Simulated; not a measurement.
# What other settings do to the phonons of SiTe2 monolayer (1T), part 2 of 2

Which inputs matter for the phonons of SiTe2 monolayer (1T), and which break the run?

DFT LDA, scalar-relativistic, plane waves, PAW; PAW set soft_1.

So far, highest frequency on the path or at a solved wavevector (cm⁻¹): step 3 (phonons on a q mesh) 316.

## (5) Test: first element's mass doubled

The change under test: first element's mass doubled. Force constants stay, and frequencies scale with the masses. Against the base run the input also has a 2×2×1 q mesh.

File input.yaml:

```yaml
crystal:
  lattice:
    - [3.7141666697, 0.0, 0.0]
    - [-1.8570833348, 3.2165626898, 0.0]
    - [0.0, 0.0, 30.424]
  atoms:
    - { symbol: Si, position: [0.0, 0.0, 0.328687878] }
    - { symbol: Te, position: [0.3333333333, 0.6666666667, 0.3816225242] }
    - { symbol: Te, position: [0.6666666667, 0.3333333333, 0.2757532318] }
  periodic: [true, true, false]
kpoints:
  mp_grid: { grid: [18, 18, 1] }
hamiltonian:
  xc: lda
  pseudopotentials: { kind: paw, paw: { folder: soft_1 }, xc_functional: pbe }
scf:
  occupations: { method: methfessel_paxton, width: 0.2 }
output:
  eigenvalues: true
phonons:
  method: dfpt
  qmesh: [2, 2, 1]
  temperatures: { t_max: 1000, t_step: 50 }
  qpath:
    path:
      - [0.0, 0.0, 0.0]
      - [0.5, 0.0, 0.0]
      - [0.33333333, 0.33333333, 0.0]
      - [0.0, 0.0, 0.0]
    npoints: 10
  masses: [{ species: Si, mass: 56.17 }]
```

Launch:

```console
$ dft run input.yaml --threads 8 --pin off --max-ram 16384MiB --backend cpu --events-out ev --progress --plain --runs-dir out
```

Numbers of over 12 decimals in the logs are rounded to 6 here.

The log of the run:

```text
[...]
Crystal: 3 atoms, lattice volume = 363.471 Å³
Basis set: ecut = 420 eV, 7121 PW (Γ), exchange–correlation on 50×50×432 points (8 copies of the dense FFT grid, shifted against one another)
Bands: 22, of which v1, the nominal top of the filled ones, is band 18 counted from 1 (17 counted from 0)
Symmetry: 12 space group operations
k-points: 37 of 324 (irreducible under 6 space group operations, time reversal used)
[...]
SCF iter  10: F=-14262.968180 eV  HF=-14262.968180 eV  |F-HF|=5.09e-11  |Δ(HF+E_count)|=  1.98e-10  S|Δr|=    0.00e0  Δρ=1.17e-8  dr2=4.20e-13  ethr=1.00e-12  ⟨swp⟩=8.8  Hψ=4535  notcnv=0
SCF 1 converged in 10 iterations: F = -14262.968180 eV  dr2 = 4.20e-13
[...]
SCF converged after 10 iterations
[...]
Free energy (F): -14262.968180 eV
[...]
Internal energy: -14262.968169 eV  (E = F + TS)
E sigma→0 (E₀):  -14262.968177 eV
Entropy (-TS):   -0.000011 eV (-0.004 meV/atom)
Fermi energy:    -4.994592 eV
[...]
--- Band table (eV; the first three rows and the last of 37) ---
  k-point 0: bands = [... 14 lower, -5.5065, -5.5065, -4.9140, -4.9140, -3.4887, -1.7652, -1.6097, -1.6097]
  k-point 1: bands = [... 14 lower, -6.0359, -5.7168, -5.1365, -4.8012, -3.1656, -1.7944 (-1.7944°), -1.5617, -1.4456]
  k-point 2: bands = [... 14 lower, -6.9419, -6.1043, -5.7534, -4.7037, -2.8505, -1.9901, -1.4013, -0.8885]
  k-point 36: bands = [... 14 lower, -9.6887, -9.5333, -6.5323, -6.5323, -4.4315, -0.9570, -0.9570, -0.4121]
  ° read free of the cell's end (the report's vacuum.weakly_bound_levels)
[...]
ASR residual: 3.775e-5 → 0.000e0 eV/Å²; symmetrization residual: 1.660e-5 eV/Å²
[...]
ASR residual per site (eV/Å²): 3.77e-5 2.43e-5 2.75e-5
  Γ frequencies (cm⁻¹): 0.00 0.00 0.00 84.23 84.23 148.72 152.26 152.26 224.31
--- Phonons (arbitrary-q DFPT): 2 irreducible q on the 2×2×1 mesh ---
[...]
interpolated dispersion: 31 rows × 9 modes
[...]
zero-point energy: 0.066935 eV/cell   skipped modes (ω ≤ 0): 5, of them read as no rigid motion or as one in doubt: 2 (3.000e-2 modes/cell left out, lowest -2.25 cm⁻¹)   left out of the sums: 4.17e-3 of the cell's modes: C_V's classical limit lies that fraction below 3 k_B per atom; for a crystal, a wire or a layer, F and S can be off by more, and a phonons.interpolated_qmesh denser along its periods is the remedy for the sampling
```

It took 2.5 min on 8 threads of Arm Neoverse V1, shared host; peak memory 2.2 GiB; 19 min of CPU time.

Numbers from this step:

```
sum-rule residual before enforcement                    : 3.77e-5 eV/Å²
lowest frequency on the path                            : -3.175 cm⁻¹
highest frequency on the path or at a solved wavevector : 228.2 cm⁻¹
highest optical mode at the zone centre (no LO-TO term) : 224.3 cm⁻¹
lowest mode on the q mesh (acoustic modes at Γ apart)   : 50.46 cm⁻¹
```

Frequencies (cm⁻¹) solved at each irreducible wavevector; negative means imaginary. Frequencies by wavevector, by row:

```
q in reciprocal lattice units  star  mode 1  mode 2  mode 3  mode 4  mode 5  mode 6  mode 7  mode 8  mode 9
                        0 0 0     1       0       0       0    84.2    84.2   148.7   152.3   152.3   224.3
                     0 -0.5 0     3    50.5    63.5    85.7   101.6   114.3   122.6   175.7   185.3   228.2
```

With first element's mass doubled the lowest optical mode at Γ goes from 84.2 to 84.2 cm⁻¹ and the highest from 302.6 to 224.3 cm⁻¹.

## (6) Test: a typed displacement of 0.01 Å

The change under test: a typed displacement of 0.01 Å. A short step drowns in force noise and a long one picks up anharmonic terms. Against the base run the input also has finite displacements, to which this key belongs, in place of linear response, in a 2×2×1 supercell.

input.yaml, as its differences from that of step 5:

```diff
@@ -20,4 +20,4 @@
 phonons:
-  method: dfpt
-  qmesh: [2, 2, 1]
+  method: fd
+  supercell: [2, 2, 1]
   temperatures: { t_max: 1000, t_step: 50 }
@@ -30,2 +30,2 @@
     npoints: 10
-  masses: [{ species: Si, mass: 56.17 }]
+  amplitude: 0.01
```

The log of the run:

```text
[...]
Crystal: 12 atoms, lattice volume = 1453.884 Å³
Basis set: ecut = 420 eV, 28457 PW (Γ)
Bands: 88, of which v1, the nominal top of the filled ones, is band 72 counted from 1 (71 counted from 0)
Symmetry: 48 space group operations
k-points: 12 of 81
[...]
SCF iter   1: F=—  HF=-57051.872780 eV  |F-HF|=—  |Δ(HF+E_count)|=         —  Δρ=2.15e-7  dr2=4.85e-10  ethr=6.94e-12  ⟨swp⟩=4.2  Hψ=2725  notcnv=0
[...]
SCF iter   2: F=-57051.872780 eV  HF=-57051.872780 eV  |F-HF|=1.46e-11  |Δ(HF+E_count)|=   2.75e-9  S|Δr|=    0.00e0  Δρ=5.96e-8  dr2=4.35e-11  ethr=1.00e-12  ⟨swp⟩=6.2  Hψ=4151  notcnv=0
SCF 1 converged in 2 iterations: F = -57051.872780 eV  dr2 = 4.35e-11
[...]
Symmetry: 6 space group operations
k-points: 12 of 81 (time reversal used)
[...]
SCF iter   8: F=-57051.872448 eV  HF=-57051.872448 eV  |F-HF|=7.28e-11  |Δ(HF+E_count)|=  4.37e-11  S|Δr|=    0.00e0  Δρ=8.22e-9  dr2=3.19e-12  ethr=1.00e-12  ⟨swp⟩=5.0  Hψ=3349  notcnv=0
SCF 2 converged in 8 iterations: F = -57051.872448 eV  dr2 = 3.19e-12
[...]
SCF iter   5: F=-57051.872448 eV  HF=-57051.872448 eV  |F-HF|=1.82e-10  |Δ(HF+E_count)|=  9.46e-11  S|Δr|=    0.00e0  Δρ=1.48e-8  dr2=1.23e-11  ethr=1.00e-12  ⟨swp⟩=7.0  Hψ=4578  notcnv=0
SCF 3 converged in 5 iterations: F = -57051.872448 eV  dr2 = 1.23e-11
[...]
Symmetry: 2 space group operations
k-points: 25 of 81 (time reversal used)
[...]
SCF iter   7: F=-57051.872446 eV  HF=-57051.872446 eV  |F-HF|=1.53e-10  |Δ(HF+E_count)|=   1.94e-9  S|Δr|=    0.00e0  Δρ=5.64e-8  dr2=5.23e-11  ethr=1.00e-12  ⟨swp⟩=5.6  Hψ=12744  notcnv=0
SCF 4 converged in 7 iterations: F = -57051.872446 eV  dr2 = 5.23e-11
[...]
SCF iter   7: F=-57051.872535 eV  HF=-57051.872535 eV  |F-HF|=3.86e-10  |Δ(HF+E_count)|=   1.88e-9  S|Δr|=    0.00e0  Δρ=5.43e-8  dr2=7.26e-11  ethr=1.00e-12  ⟨swp⟩=6.4  Hψ=13733  notcnv=0
SCF 5 converged in 7 iterations: F = -57051.872535 eV  dr2 = 7.26e-11
[...]
SCF iter   5: F=-57051.872529 eV  HF=-57051.872529 eV  |F-HF|=1.46e-10  |Δ(HF+E_count)|=  2.47e-10  S|Δr|=    0.00e0  Δρ=2.27e-8  dr2=2.29e-11  ethr=1.00e-12  ⟨swp⟩=8.0  Hψ=10277  notcnv=0
SCF 6 converged in 5 iterations: F = -57051.872529 eV  dr2 = 2.29e-11
[...]
SCF converged after 2 iterations
[...]
Free energy (F): -57051.872780 eV
[...]
Internal energy: -57051.872735 eV  (E = F + TS)
E sigma→0 (E₀):  -57051.872769 eV
Entropy (-TS):   -0.000045 eV (-0.004 meV/atom)
Fermi energy:    -4.994569 eV
[...]
--- Forces (eV/Å), atoms counted from 1 ---
  atom   1  Si     0.00000000    -0.00000000     0.00000000
  atom   2  Te     0.00000000     0.00000000    -0.00001552
  atom   3  Te     0.00000000    -0.00000000     0.00001552
  atom   4  Si    -0.00000000    -0.00000000     0.00000000
  atom   5  Te    -0.00000000     0.00000000    -0.00001552
  atom   6  Te     0.00000000     0.00000000     0.00001552
  atom   7  Si     0.00000000     0.00000000    -0.00000000
  atom   8  Te     0.00000000     0.00000000    -0.00001552
  atom   9  Te    -0.00000000     0.00000000     0.00001552
  atom  10  Si     0.00000000    -0.00000000     0.00000000
  atom  11  Te    -0.00000000     0.00000000    -0.00001552
  atom  12  Te    -0.00000000     0.00000000     0.00001552
  max |Σ_I F_I| component: 4.16e-17 eV/Å
--- Band table (eV; the first three rows and the last of 12) ---
  k-point 0: bands = [... 68 lower, -5.5065, -5.5065, -5.4885, -5.4885, -5.4885, -4.9140, -4.9140, -3.4886, ... 12 higher]
  k-point 1: bands = [... 68 lower, -5.7168, -5.5029, -5.4509, -5.2187, -5.2187, -5.1365, -4.8012, -3.1656, ... 12 higher]
  k-point 2: bands = [... 68 lower, -6.0570, -5.7534, -5.4094, -5.2781, -4.7037, -4.6810, -4.6810, -2.8505, ... 12 higher]
  k-point 11: bands = [... 68 lower, -6.5186, -5.9001, -5.9001, -5.9001, -4.4315, -3.2595, -3.2595, -3.2595, ... 12 higher]
  ° read free of the cell's end (the report's vacuum.weakly_bound_levels)
--- Phonons: 5 displaced members + reference (amplitude 0.01 Å, Σ member SCF iterations 32) ---
  symmetry images taken by strict's conditions (phonons.symmetry_images: auto; settled by the asymmetry read); asymmetry of the core-correction force 1.2e-6 eV/Å at the most on a site, 9.4e-6 eV/Å summed over every site of the supercell
  ASR residual: 5.298e-3 → 0.000e0 eV/Å²; symmetrization residual: 3.047e-4 eV/Å²
  largest component of a force at the reference: 1.6e-5 eV/Å
  ASR residual per site (eV/Å²): 3.84e-3 5.30e-3 5.30e-3
  Γ frequencies (cm⁻¹): 0.00 0.00 0.00 84.23 84.23 148.73 205.42 205.42 302.59
[...]
```

Elapsed: 2.5 min, on 8 threads; peak memory 5.8 GiB; 20 min of CPU time.

This step gave:

| Property | Result |
| --- | --- |
| atoms in the supercell | 12 |
| sum-rule residual before enforcement | 0.005298 eV/Å² |
| lowest frequency on the path | -3.335 cm⁻¹ |
| highest frequency on the path or at a solved wavevector | 316.2 cm⁻¹ |
| highest optical mode at the zone centre (no LO-TO term) | 302.6 cm⁻¹ |

Patterns of degenerate modes are one choice out of their space. The modes at Γ (shares of kinetic energy by element, %):

```
mode  frequency (cm⁻¹)  symmetry  Si %  Te %
   1               0.0  acoustic    10    90
   2               0.0  acoustic    10    90
   3               0.0  acoustic    10    90
   4              84.2        Eg     0   100
   5              84.2        Eg     0   100
   6             148.7       A1g     0   100
   7             205.4        Eu    90    10
   8             205.4        Eu    90    10
   9             302.6       A2u    90    10
```

With finite displacements and a typed displacement of 0.01 Å in place of linear response, the modes at Γ move by less than 0.1 cm⁻¹.

## (7) Summary of results

* highest optical mode at the zone centre (no LO-TO term), base: 303 cm⁻¹
* lowest optical zone-centre mode, base: 84.2 cm⁻¹
* highest optical mode at the zone centre (no LO-TO term), first element's mass doubled: 224 cm⁻¹
* lowest optical zone-centre mode, first element's mass doubled: 84.2 cm⁻¹
* highest optical mode at the zone centre (no LO-TO term), a typed displacement of 0.01 Å: 303 cm⁻¹
* lowest optical zone-centre mode, a typed displacement of 0.01 Å: 84.2 cm⁻¹

What this shows: Of the tests that ran, the largest move (113.4 cm⁻¹) comes with a larger cell. With a larger cell the modes at Γ move by up to 113.4 cm⁻¹, and the result is not to be trusted. With first element's mass doubled the lowest optical mode at Γ goes from 84.2 to 84.2 cm⁻¹ and the highest from 302.6 to 224.3 cm⁻¹. With finite displacements and a typed displacement of 0.01 Å in place of linear response, the modes at Γ move by less than 0.1 cm⁻¹. With no gap, or one that is small against the smearing, the frequencies hang on the k mesh and the smearing, most of all near Kohn anomalies. In a sheet or slab the interpolated bending branch near Γ is rough, since the rotational sum rule isn't imposed. A semilocal functional can close a gap that the real compound would have, so the metallic treatment may be an artefact of the level. Spin-orbit coupling is left out, which can matter for the heavy elements here. The PAW files were made for PBE and serve the other functionals too. A phonon run warned that its eigensolver left some bands unconverged in a pass. The starting cell was built on a prototype and not taken from a measurement. These are harmonic frequencies at zero temperature: anharmonic shifts, linewidths and thermal expansion are left out.

[Logs are printed without paths, hosts, clocks, repeated set-up lines and the standing remarks that a program may print on its own settings, such as how far it seeks lower states.]

[Hosts, paths, dates, database ids (printed as entryN), source tags and the programs' standing remarks are cut or masked in the printed files.]
